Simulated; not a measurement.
## Al2O2 monolayer: dipole of the cell against applied field, fitted and tested on a withheld row

System: Al2O2 monolayer, 2 O and 2 Al in the cell. Cell as run: a = 2.952, b = 2.952, c = 21.940 Å, angles 90.0, 90.0, 120.0°, 4 atoms. From the study “Al2O2 monolayer in a perpendicular field”.

Method: plane-wave DFT, PBE-D3(BJ), built-in PAW; response to a field along the normal, atoms held. Semilocal functionals give gaps that are too small, and excitons are not included.

Results; the value marked ? is withheld:

```csv
applied field (V/Å),dipole of the cell (e·Å)
-0.3,-0.0597
-0.1,-0.0199
0,0.0000
0.1,?
0.5,0.0996
```

**Question.** Fit the rows given and predict the dipole of the cell at applied field = 0.1 V/Å.

**Law.** In a weak field the induced dipole is proportional to the field, so the points should lie on a straight line whose intercept is the permanent dipole. In symbols, p = c0 + c1 F, with dipole of the cell in e·Å.

**Fit.** Least squares on 4 rows: the means are 0.025 for F and 0.005 for the value; the sums about the means are Sxx = 0.3475 and Sxy = 0.0692. So c1 = Sxy/Sxx = 0.199137 and c0 = 0.005 − c1 × 0.025 = 2.1583e-5.

```csv
applied field (V/Å),computed,fit,computed − fit
-0.3,-0.0597,-0.05972,0.00002
-0.1,-0.0199,-0.01989,-0.00001
0,0.0000,0.00002,-0.00002
0.5,0.0996,0.09959,0.00001
```

The slope, 0.199 e Å²/V, is the response of the cell; times 14.40 eV Å it is a polarisability volume α of 2.87 Å³. Over the cell's area of 7.548 Å², 4πα/A = 4.77 Å, which in a slab model is d (1 − 1/ε).

**Prediction.** At applied field = 0.1 V/Å the law predicts 0.01994 e·Å. The computed value is 0.0199 e·Å, within one unit of its last digit of the prediction. The row lies between fitted rows, so this is an interpolation. The miss is of the size of the rounding of the printed values.

Wall times in the study that this comes from, which may hold more runs than are used here (PBE-D3(BJ), AlO, 4 atoms, k-mesh 18×18×1, cutoff 420 eV), all on 2 threads of Arm Neoverse N1, shared host:

| run | runs | wall time |
| --- | --- | --- |
| SCF, bands and DOS | 2 | 51 to 54 s each |
| SCF and bands | 3 | 20 s each |

[Logs are printed without paths, hosts, clocks, repeated set-up lines and the standing remarks that a program may print on its own settings, such as how far it seeks lower states.]

[Hosts, paths, dates, database ids (printed as entryN), source tags and the programs' standing remarks are cut or masked in the printed files.]

[Maps of the electrostatic potential energy from the program leave out the sawtooth potential of an applied field or a dipole correction, so their vacuum need not be flat; planar profiles and work functions include it.]
